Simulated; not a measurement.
# The perfect GaP wire along [111], 24 atoms a period, H-terminated

Aim: is the GaP wire along [111], 24 atoms a period, H-terminated a metal or a semiconductor?

Main program and level: unnamed code; DFT PBE, plane waves, PAW; relaxation of a wire's period, in the first sound run; inputs show where later runs differ.

## Step 1: The structure

The cell holds 50 atoms: 12 Ga, 12 P and 26 H. Cell: a = 15.224 Å, b = 16.386 Å, c = 9.544 Å, α = 90.0°, β = 90.0°, γ = 90.0°. Vacuum lies along a and b. The structure's axis is c.

## Step 2: The relaxed wire

Band widths follow the bond lengths, so the wire is relaxed first. The atoms and the third cell vector are free; the box across stays fixed as vacuum. A Fermi-Dirac smearing is set since the result may be a metal. The pressure printed is a third of the stress's trace over the whole box, vacuum included; only the stress along the axis is relaxed.

File input.yaml:

```yaml
crystal:
  lattice:
    - [15.224, 0.0, 0.0]
    - [0.0, 16.386, 0.0]
    - [0.0, 0.0, 9.5435999497]
  atoms:
    - { symbol: Ga, position: [0.308070454, 0.641600054, 0.0] }
    - { symbol: Ga, position: [0.436031515, 0.435682068, 0.0] }
    - { symbol: Ga, position: [0.563992575, 0.641600054, 0.0] }
    - { symbol: P, position: [0.308070454, 0.641600054, 0.25] }
    - { symbol: P, position: [0.436031515, 0.435682068, 0.25] }
    - { symbol: P, position: [0.563992575, 0.641600054, 0.25] }
    - { symbol: P, position: [0.691953635, 0.435682068, 0.25] }
    - { symbol: H, position: [0.563992575, 0.276133531, 0.278148008] }
    - { symbol: H, position: [0.776692508, 0.61841533, 0.278148008] }
    - { symbol: H, position: [0.231376411, 0.600460761, 0.299946212] }
    - { symbol: H, position: [0.308070454, 0.723878641, 0.299946212] }
    - { symbol: H, position: [0.359337472, 0.394542774, 0.299946212] }
    - { symbol: H, position: [0.563992575, 0.723878641, 0.299946212] }
    - { symbol: H, position: [0.768647678, 0.394542774, 0.299946212] }
    - { symbol: Ga, position: [0.436031515, 0.572960725, 0.333333333] }
    - { symbol: Ga, position: [0.563992575, 0.367042739, 0.333333333] }
    - { symbol: Ga, position: [0.691953635, 0.572960725, 0.333333333] }
    - { symbol: P, position: [0.436031515, 0.572960725, 0.583333333] }
    - { symbol: P, position: [0.563992575, 0.367042739, 0.583333333] }
    - { symbol: P, position: [0.691953635, 0.572960725, 0.583333333] }
    - { symbol: H, position: [0.223331582, 0.549776001, 0.611481341] }
    - { symbol: H, position: [0.308070454, 0.413412188, 0.611481341] }
    - { symbol: H, position: [0.351292642, 0.343858015, 0.611481341] }
    - { symbol: H, position: [0.351292642, 0.755693987, 0.611481341] }
    - { symbol: H, position: [0.436031515, 0.207494202, 0.611481341] }
    - { symbol: H, position: [0.520770387, 0.755693987, 0.611481341] }
    - { symbol: H, position: [0.607214763, 0.755693987, 0.611481341] }
    - { symbol: H, position: [0.776692508, 0.755693987, 0.611481341] }
    - { symbol: H, position: [0.640686618, 0.325903446, 0.633279545] }
    - { symbol: H, position: [0.768647678, 0.531821432, 0.633279545] }
    - { symbol: Ga, position: [0.308070454, 0.504321397, 0.666666667] }
    - { symbol: Ga, position: [0.436031515, 0.298403411, 0.666666667] }
    - { symbol: Ga, position: [0.436031515, 0.710239383, 0.666666667] }
    - { symbol: Ga, position: [0.563992575, 0.504321397, 0.666666667] }
    - { symbol: Ga, position: [0.691953635, 0.710239383, 0.666666667] }
    - { symbol: P, position: [0.308070454, 0.504321397, 0.916666667] }
    - { symbol: P, position: [0.436031515, 0.298403411, 0.916666667] }
    - { symbol: P, position: [0.436031515, 0.710239383, 0.916666667] }
    - { symbol: P, position: [0.563992575, 0.504321397, 0.916666667] }
    - { symbol: P, position: [0.691953635, 0.710239383, 0.916666667] }
    - { symbol: H, position: [0.223331582, 0.687054658, 0.944814675] }
    - { symbol: H, position: [0.691953635, 0.34477286, 0.944814675] }
    - { symbol: H, position: [0.776692508, 0.481136672, 0.944814675] }
    - { symbol: H, position: [0.231376411, 0.463182103, 0.966612879] }
    - { symbol: H, position: [0.359337472, 0.257264117, 0.966612879] }
    - { symbol: H, position: [0.436031515, 0.79251797, 0.966612879] }
    - { symbol: H, position: [0.512725558, 0.257264117, 0.966612879] }
    - { symbol: H, position: [0.691953635, 0.79251797, 0.966612879] }
    - { symbol: H, position: [0.768647678, 0.669100089, 0.966612879] }
    - { symbol: Ga, position: [0.691953635, 0.435682068, 0.0] }
kpoints:
  mp_grid: { grid: [1, 1, 9] }
scf:
  occupations: { method: fermi_dirac, width: 0.05 }
hamiltonian:
  xc: pbe
relax:
  cell: { fix: [a, b, alpha, beta, gamma] }
  max_steps: 45
  f_tol: 0.03
```

Started as:

```console
$ dft run input.yaml --threads 4 --pin off --max-ram 16384MiB --backend cpu --events-out ev --progress --plain --runs-dir out
```

Numbers of over 12 decimals in the logs are rounded to 6 here.

The log of the run:

```text
Engine: dft, aarch64-unknown-linux-gnu
Pseudopotentials: kind: paw
Pseudopotential: Ga, paw, valence charge 13, recommended cutoff 420 eV (normal), Ga.paw
Pseudopotential: P, paw, valence charge 5, recommended cutoff 420 eV (normal), P.paw
Pseudopotential: H, paw, valence charge 1, recommended cutoff 420 eV (normal), H.paw
Functional definition: PBE
  parameter kappa = 0.804
  parameter beta = 0.066725
  exchange = pbe_x(kappa = kappa, mu = beta*pi^2/3)
  correlation = pbe_c(beta = beta)
Crystal: 50 atoms, lattice volume = 2380.751 Å³
Basis set: ecut = 420 eV, 46475 PW (Γ), exchange–correlation on 216×240×128 points (8 copies of the dense FFT grid, shifted against one another)
Bands: 171, of which v1, the nominal top of the filled ones, is band 121 counted from 1 (120 counted from 0)
Symmetry: 1 space group operations
Space group: P1 (ITA 1), of the structure as read, at distance tolerance 1.3e-4 Å
k-points: 5 of 9 (time reversal used)
Non-local potential: Ga, projectors of the file, l = 0: 2, l = 1: 2, l = 2: 3, l = 3: 1
Non-local potential: P, projectors of the file, l = 0: 2, l = 1: 2, l = 2: 2
Non-local potential: H, projectors of the file, l = 0: 2, l = 1: 1
PAW form: soft (Blöchl's): semilocal exchange-correlation on the pseudo side does not see the compensation charge
PAW one-centre angular grid: Ga, 590 points (default); XC on 64 Gauss nodes
PAW one-centre angular grid: P, 110 points (default); XC on 64 Gauss nodes
PAW one-centre angular grid: H, 110 points (default); XC on 64 Gauss nodes
Initial density: superposition of atomic densities (neutral atoms: chi_scale 0, normalization atom), corrected by the library's trained network
Initial wavefunctions: pseudopotential atomic-orbital guess
Functional: x = pbe(κ = 0.804, μ = 0.219515), c = pbe(β = 0.066725)
SCF iter   1: F=—  HF=-54878.859278 eV  |F-HF|=—  |Δ(HF+E_count)|=         —  Δρ=3.05e-3  dr2=7.89e-1  ethr=1.77e-3  ⟨swp⟩=8.6  Hψ=4690  notcnv=0  defer=91
preconditioner: auto → Resta (q_TF=auto, 1.864 Å⁻¹)  ε∞=1.7  [insulator: Δε(μ)=2.752 eV  Ē_g=13.833 eV  σ=0.050 eV  W_gap=1.00  n_scr=272 (ndim 8)  ℏωp=11.8 eV  f_vac=0.646  D(μ)=0.00/eV (n_scr^D=0)  ε∞_Penn≈1.7  vacuum switching on, ρ_ref=1.4e-2 e/Å³]
SCF iter   2: F=—  HF=-54878.622334 eV  |F-HF|=—  |Δ(HF+E_count)|=   2.37e-1  Δρ=1.21e-3  dr2=6.75e-2  ethr=3.26e-4  ⟨swp⟩=3.0  Hψ=1192  notcnv=0  defer=217
SCF iter   3: F=—  HF=-54878.618691 eV  |F-HF|=—  |Δ(HF+E_count)|=   3.64e-3  Δρ=5.40e-4  dr2=1.10e-2  ethr=2.79e-5  ⟨swp⟩=2.6  Hψ=1185  notcnv=0  defer=207
SCF iter   4: F=—  HF=-54878.621382 eV  |F-HF|=—  |Δ(HF+E_count)|=   2.69e-3  Δρ=2.28e-4  dr2=1.66e-3  ethr=4.53e-6  ⟨swp⟩=2.0  Hψ=1023  notcnv=0  defer=207
SCF iter   5: F=—  HF=-54878.622325 eV  |F-HF|=—  |Δ(HF+E_count)|=   9.44e-4  Δρ=6.57e-5  dr2=2.15e-4  ethr=6.85e-7  ⟨swp⟩=2.0  Hψ=1028  notcnv=0  defer=207
SCF iter   6: F=—  HF=-54878.622338 eV  |F-HF|=—  |Δ(HF+E_count)|=   1.25e-5  Δρ=2.52e-5  dr2=2.17e-5  ethr=8.88e-8  ⟨swp⟩=2.8  Hψ=1296  notcnv=0  defer=207
SCF iter   7: F=—  HF=-54878.622545 eV  |F-HF|=—  |Δ(HF+E_count)|=   2.07e-4  Δρ=8.24e-6  dr2=1.93e-6  ethr=8.97e-9  ⟨swp⟩=2.8  Hψ=1366  notcnv=0  defer=207
SCF iter   8: F=—  HF=-54878.622546 eV  |F-HF|=—  |Δ(HF+E_count)|=   1.88e-6  Δρ=3.20e-6  dr2=2.42e-7  ethr=7.98e-10  ⟨swp⟩=2.0  Hψ=1253  notcnv=0  defer=207
SCF iter   9: F=-54878.622547 eV  HF=-54878.622547 eV  |F-HF|=7.36e-9  |Δ(HF+E_count)|=   3.78e-7  Δρ=1.00e-6  dr2=2.70e-8  ethr=4.13e-11  ⟨swp⟩=5.0  Hψ=2795  notcnv=0
SCF 1 converged in 9 iterations: F = -54878.622547 eV  dr2 = 2.70e-8
  greatest PAW one-centre occupation: 0.994 electrons in one spin orbital (limit 2), on the Ga atom at site 0 (counted from 0), in its partial waves of l = 2
relax step   1: F+E_penalty+E_count = -54878.62254679 eV  Δ(F+E_penalty+E_count) = +0.000e0 eV  max|allowed force component| = 1.052e0 eV/Å  Δτ_max = 0.0000 Å  P = +0.042 GPa  Ω = 2380.751 Å³  fix = [a, b, alpha, beta, gamma]  reactions: a +0.091, b -0.065 GPa; alpha +0.007, beta -0.013, gamma +0.139 GPa/rad  (9 SCF iters, dr2 threshold 1.00e-7 eV, accepted)
Crystal: 50 atoms, lattice volume = 2381.607 Å³
Initial density: handed on by an earlier stage of this run
Initial wavefunctions: those handed on with the density
iter 1 solved again at ethr=3.57e-4 eV; its pass at ethr=3.10e-3 eV (dr2=8.64e-1 eV) is discarded
SCF iter   1: F=—  HF=-54880.464999 eV  |F-HF|=—  |Δ(HF+E_count)|=         —  Δρ=7.41e-3  dr2=8.78e-1  ethr=3.57e-4  ⟨swp⟩=7.2  Hψ=4351  notcnv=0  defer=1
preconditioner: auto → Resta (q_TF=auto, 1.864 Å⁻¹)  ε∞=1.7  [insulator: Δε(μ)=2.706 eV  Ē_g=13.835 eV  σ=0.050 eV  W_gap=1.00  n_scr=272 (ndim 8)  ℏωp=11.8 eV  f_vac=0.644  D(μ)=0.00/eV (n_scr^D=0)  ε∞_Penn≈1.7  vacuum switching on, ρ_ref=1.4e-2 e/Å³]
SCF iter   2: F=—  HF=-54880.274665 eV  |F-HF|=—  |Δ(HF+E_count)|=   1.90e-1  Δρ=3.52e-3  dr2=1.58e-1  ethr=3.57e-4  ⟨swp⟩=5.0  Hψ=1610  notcnv=0  defer=1
SCF iter   3: F=—  HF=-54880.259036 eV  |F-HF|=—  |Δ(HF+E_count)|=   1.56e-2  Δρ=8.57e-4  dr2=3.87e-2  ethr=6.54e-5  ⟨swp⟩=3.2  Hψ=1622  notcnv=0  defer=83
SCF iter   4: F=—  HF=-54880.250855 eV  |F-HF|=—  |Δ(HF+E_count)|=   8.18e-3  Δρ=2.35e-4  dr2=1.31e-3  ethr=1.60e-5  ⟨swp⟩=2.0  Hψ=1296  notcnv=0  defer=95
SCF iter   5: F=—  HF=-54880.251125 eV  |F-HF|=—  |Δ(HF+E_count)|=   2.70e-4  Δρ=5.79e-5  dr2=1.35e-4  ethr=5.42e-7  ⟨swp⟩=2.2  Hψ=1333  notcnv=0  defer=95
SCF iter   6: F=—  HF=-54880.251124 eV  |F-HF|=—  |Δ(HF+E_count)|=   1.36e-6  Δρ=2.14e-5  dr2=1.67e-5  ethr=5.58e-8  ⟨swp⟩=2.2  Hψ=1252  notcnv=0  defer=95
SCF iter   7: F=-54880.251126 eV  HF=-54880.251126 eV  |F-HF|=6.64e-7  |Δ(HF+E_count)|=   2.24e-6  Δρ=7.36e-6  dr2=1.35e-6  ethr=2.07e-9  ⟨swp⟩=5.0  Hψ=2800  notcnv=0
SCF 2 converged in 7 iterations: F = -54880.251126 eV  dr2 = 1.35e-6
relax step   2: F+E_penalty+E_count = -54880.25112649 eV  Δ(F+E_penalty+E_count) = -1.629e0 eV  max|allowed force component| = 4.056e-1 eV/Å  Δτ_max = 0.1948 Å  P = +0.018 GPa  Ω = 2381.607 Å³  energy of the carried Pulay correction = -1.521e-4 eV  fix = [a, b, alpha, beta, gamma]  reactions: a +0.078, b -0.007 GPa; alpha -0.001, beta +0.003, gamma +0.076 GPa/rad  (7 SCF iters, dr2 threshold 5.00e-6 eV, accepted)
Crystal: 50 atoms, lattice volume = 2379.190 Å³
Basis set: ecut = 420 eV, 46435 PW (Γ), exchange–correlation on 216×240×128 points (8 copies of the dense FFT grid, shifted against one another)
iter 1 solved again at ethr=1.77e-4 eV; its pass at ethr=3.10e-3 eV (dr2=4.28e-1 eV) is discarded
[...]
SCF converged after 4 iterations
Free energy (F): -54881.153880 eV
Harris-Foulkes:  -54881.153880 eV  (|F-HF|=1.46e-10)
Internal energy: -54881.153880 eV  (E = F + TS)
E sigma→0 (E₀):  -54881.153880 eV
Fermi energy:    -1.478004 eV
--- Per-component energies (eV) ---
  E_band       = -2865.727488
  E_kinetic    = 2565.789795
  E_local      = -87493.761330  (includes V_loc(G=0)·N_el)
  E_nonlocal   = 5538.893450
  E_hartree    = 41633.510522
  E_xc         = -1789.404044
  E_vxc        = -1710.155621  (∫ρ·V_xc dr)
  E_paw        = -30707.415017  (= ΣΔE_a)
  E_vpaw       = -5033.485161  (= ΣTr[D̂ρ^β])
  E_aug_tail   = -0.032729  (compensation charges beyond the density's cutoff)
  E_ewald      = 15371.265474
  E_smearing   = -0.000000  (= −TS)
  E_closure    = 0.000000  (closes the sum)
  Σ components = -54881.153880   (vs F -54881.153880, Δ=0.00e0)
--- Forces (eV/Å), atoms counted from 1 ---
  atom   1  Ga    -0.00177989     0.00104383     0.00179599
  atom   2  Ga     0.00966865     0.01109485     0.00604088
  atom   3  Ga    -0.00433839    -0.01360549     0.00579236
  atom   4  P     -0.00107719     0.00063208    -0.00087099
  atom   5  P     -0.00231810    -0.00229293    -0.00728083
  atom   6  P      0.00072633     0.00299876    -0.00702811
  atom   7  P     -0.00430020     0.00259721     0.00377291
  atom   8  H     -0.00175585     0.00311817     0.00033846
  atom   9  H     -0.00332873    -0.00013924     0.00038160
  atom  10  H      0.00197377     0.00048192    -0.00013771
  atom  11  H      0.00075451    -0.00189444    -0.00013359
  atom  12  H      0.00100272     0.00078038     0.00142507
  atom  13  H     -0.00007887    -0.00115305     0.00140769
  atom  14  H      0.00023027    -0.00022314    -0.00155981
  atom  15  Ga    -0.00133417     0.00069975     0.00279227
  atom  16  Ga     0.00203617    -0.00581893    -0.00277137
  atom  17  Ga     0.00596133     0.00091977    -0.00276972
  atom  18  P     -0.00535705     0.00289725     0.00234240
  atom  19  P      0.00808784     0.00123297     0.00339114
  atom  20  P      0.00304567    -0.00735772     0.00335026
  atom  21  H      0.01966151    -0.01634464     0.01259133
  atom  22  H     -0.00465787     0.02172232     0.01225482
  atom  23  H      0.00262343    -0.00179585     0.00256073
  atom  24  H      0.02341992    -0.00831180     0.01217152
  atom  25  H     -0.00583714     0.00779840     0.00049902
  atom  26  H     -0.01932449    -0.00593501     0.01160367
  atom  27  H      0.00263824    -0.00107522     0.00207399
  atom  28  H     -0.00884516     0.00089603     0.00041626
  atom  29  H     -0.00316142     0.00212420    -0.00007066
  atom  30  H     -0.00340627     0.00156454    -0.00010456
  atom  31  Ga    -0.01559952    -0.00228635    -0.01933796
  atom  32  Ga     0.00264874    -0.00824515    -0.00047280
  atom  33  Ga    -0.00661360     0.01357483    -0.01864568
  atom  34  Ga     0.00381398    -0.00207530    -0.00362728
  atom  35  Ga     0.00801492     0.00119809    -0.00012441
  atom  36  P     -0.00357048    -0.00389455    -0.00654099
  atom  37  P      0.00411348    -0.01752820     0.00882021
  atom  38  P      0.00139906     0.00501540    -0.00626337
  atom  39  P      0.00355632    -0.00201339     0.00103096
  atom  40  P      0.01651853     0.00477427     0.00833179
  atom  41  H      0.00065546    -0.00030000    -0.00144406
  atom  42  H     -0.00064902    -0.00088896    -0.00177637
  atom  43  H      0.00049511     0.00095941    -0.00178925
  atom  44  H     -0.00060792    -0.00007817    -0.00057016
  atom  45  H      0.00464789     0.00578908    -0.00386270
  atom  46  H     -0.00011991     0.00059181    -0.00042582
  atom  47  H     -0.01263988     0.00583064    -0.00838066
  atom  48  H     -0.00254330    -0.00648318    -0.00373240
  atom  49  H     -0.01089408     0.00762600    -0.00789044
  atom  50  Ga    -0.00356233     0.00178148     0.00242344
  max |Σ_I F_I| component: 7.02e-6 eV/Å
--- Stress (GPa, compression-positive) ---
       -0.009238       0.003157      -0.001905
        0.003157      -0.004506       0.001128
       -0.001905       0.001128      -0.002765
  P = ⅓ Tr σ = -0.0055 GPa (-0.055 kbar)
--- Relaxed structure (15 steps of the walk, 14 accepted, 1 SCFs on fresh bases) ---
  F+E_penalty+E_count = -54881.15387964 eV   max|allowed force component| = 2.342e-2 eV/Å   (the final SCF, on the basis selected at the relaxed cell)
  cell:  # Å, volume = 2373.4687 Å³
    - [15.224, 0, 0]
    - [0, 16.386, 0]
    - [0, 0, 9.514408]
  atoms:
    - { symbol: Ga, position: [0.293773, 0.649664, -0.012960] }
    - { symbol: Ga, position: [0.428565, 0.444263, -0.00322385] }
    - { symbol: Ga, position: [0.552748, 0.643385, -0.00324285] }
    - { symbol: P, position: [0.308262, 0.641792, 0.239852] }
    - { symbol: P, position: [0.436399, 0.441672, 0.247615] }
    - { symbol: P, position: [0.558935, 0.638243, 0.247616] }
    - { symbol: P, position: [0.678755, 0.442441, 0.239694] }
    - { symbol: H, position: [0.556687, 0.274767, 0.274898] }
    - { symbol: H, position: [0.774620, 0.624154, 0.274749] }
    - { symbol: H, position: [0.231080, 0.607551, 0.299655] }
    - { symbol: H, position: [0.301741, 0.721007, 0.299720] }
    - { symbol: H, position: [0.358941, 0.402500, 0.297397] }
    - { symbol: H, position: [0.557019, 0.720125, 0.297555] }
    - { symbol: H, position: [0.754388, 0.401715, 0.293096] }
    - { symbol: Ga, position: [0.432316, 0.575121, 0.346118] }
    - { symbol: Ga, position: [0.560522, 0.364402, 0.331871] }
    - { symbol: Ga, position: [0.692803, 0.576583, 0.331859] }
    - { symbol: P, position: [0.423940, 0.579522, 0.590853] }
    - { symbol: P, position: [0.556197, 0.373402, 0.581637] }
    - { symbol: P, position: [0.682221, 0.575821, 0.581612] }
    - { symbol: H, position: [0.210749, 0.558165, 0.606280] }
    - { symbol: H, position: [0.302826, 0.413726, 0.607911] }
    - { symbol: H, position: [0.376332, 0.265084, 0.593420] }
    - { symbol: H, position: [0.336757, 0.761437, 0.607071] }
    - { symbol: H, position: [0.526601, 0.186642, 0.687147] }
    - { symbol: H, position: [0.517464, 0.760078, 0.607015] }
    - { symbol: H, position: [0.692448, 0.774663, 0.593089] }
    - { symbol: H, position: [0.841375, 0.693471, 0.685811] }
    - { symbol: H, position: [0.643364, 0.350026, 0.618042] }
    - { symbol: H, position: [0.747547, 0.517393, 0.618324] }
    - { symbol: Ga, position: [0.292240, 0.505604, 0.650846] }
    - { symbol: Ga, position: [0.466718, 0.263401, 0.670251] }
    - { symbol: Ga, position: [0.426828, 0.722476, 0.650839] }
    - { symbol: Ga, position: [0.551523, 0.511021, 0.666343] }
    - { symbol: Ga, position: [0.739854, 0.703083, 0.669669] }
    - { symbol: P, position: [0.304174, 0.512991, 0.905849] }
    - { symbol: P, position: [0.433841, 0.306752, 0.911702] }
    - { symbol: P, position: [0.426555, 0.709253, 0.905847] }
    - { symbol: P, position: [0.558348, 0.507368, 0.916607] }
    - { symbol: P, position: [0.683589, 0.707702, 0.911517] }
    - { symbol: H, position: [0.207970, 0.695903, 0.946597] }
    - { symbol: H, position: [0.679548, 0.344912, 0.939210] }
    - { symbol: H, position: [0.770343, 0.489963, 0.939144] }
    - { symbol: H, position: [0.230556, 0.472314, 0.966239] }
    - { symbol: H, position: [0.355577, 0.268274, 0.959302] }
    - { symbol: H, position: [0.427849, 0.788864, 0.966074] }
    - { symbol: H, position: [0.493173, 0.268547, 1.006421] }
    - { symbol: H, position: [0.680541, 0.789863, 0.959378] }
    - { symbol: H, position: [0.748955, 0.678837, 1.005865] }
    - { symbol: Ga, position: [0.690844, 0.435871, -0.012955] }
```

The job ended after 16 min (4 threads of Arm Neoverse V1, shared host; peak memory 6.8 GiB).

Step by step:

```tsv
step	energy less that of the first step (eV)	largest force component (eV/Å)	pressure (GPa)	volume (Å³)
1	0.0000	1.0522	0.04	2380.75
2	-1.6286	0.4056	0.02	2381.61
3	-2.0866	0.2560	-0.03	2379.19
4	-2.2531	0.2060	0.00	2377.75
5	-2.3742	0.1502	-0.02	2376.96
6	-2.4415	0.1035	0.02	2375.08
7	-2.4798	0.1260	-0.01	2374.08
8	-2.5038	0.0953	-0.02	2374.33
9	-2.5135	0.1835	-0.06	2374.93
10	-2.5158	0.2257	0.01	2375.18
11	-2.4999	0.1778	0.04	2371.03
12	-2.5268	0.0456	0.00	2373.86
13	-2.5305	0.0107	0.00	2373.55
14	-2.5320	0.0533	-0.01	2373.41
15	-2.5328	0.0235	-0.01	2373.47
16*	-2.5313	0.0234	-0.01	2373.47
```

Relaxation steps marked * repeat the geometry before them on a plane-wave basis chosen anew for their cell, so energy and pressure can jump there. Relaxation step 11 was tried and not accepted.

```tsv
cell as run	before	after	change
c (Å)	9.544	9.514	-0.3 %
```

The atoms that moved most (Å, along periodic axes as changes of fractional coordinates times the final cell, across vacuum about the mean position):

```tsv
atom	dx	dy	dz	length
H25	1.379	-0.342	0.720	1.593
H28	0.985	-1.020	0.707	1.584
H23	0.381	-1.291	-0.172	1.357
H27	1.298	0.311	-0.175	1.346
Ga32	0.467	-0.574	0.034	0.741
Ga35	0.729	-0.117	0.029	0.739
H47	-0.298	0.185	0.379	0.516
H49	-0.300	0.160	0.373	0.505
```

This step gave:

- cell length along the wire: 9.514 Å

The cell's length comes to 9.514 Å with spin left out.

[end of part 1 of 3]

[Logs are printed without paths, hosts, clocks, repeated set-up lines and the standing remarks that a program may print on its own settings, such as how far it seeks lower states.]

[Hosts, paths, dates, database ids (printed as entryN), source tags and the programs' standing remarks are cut or masked in the printed files.]
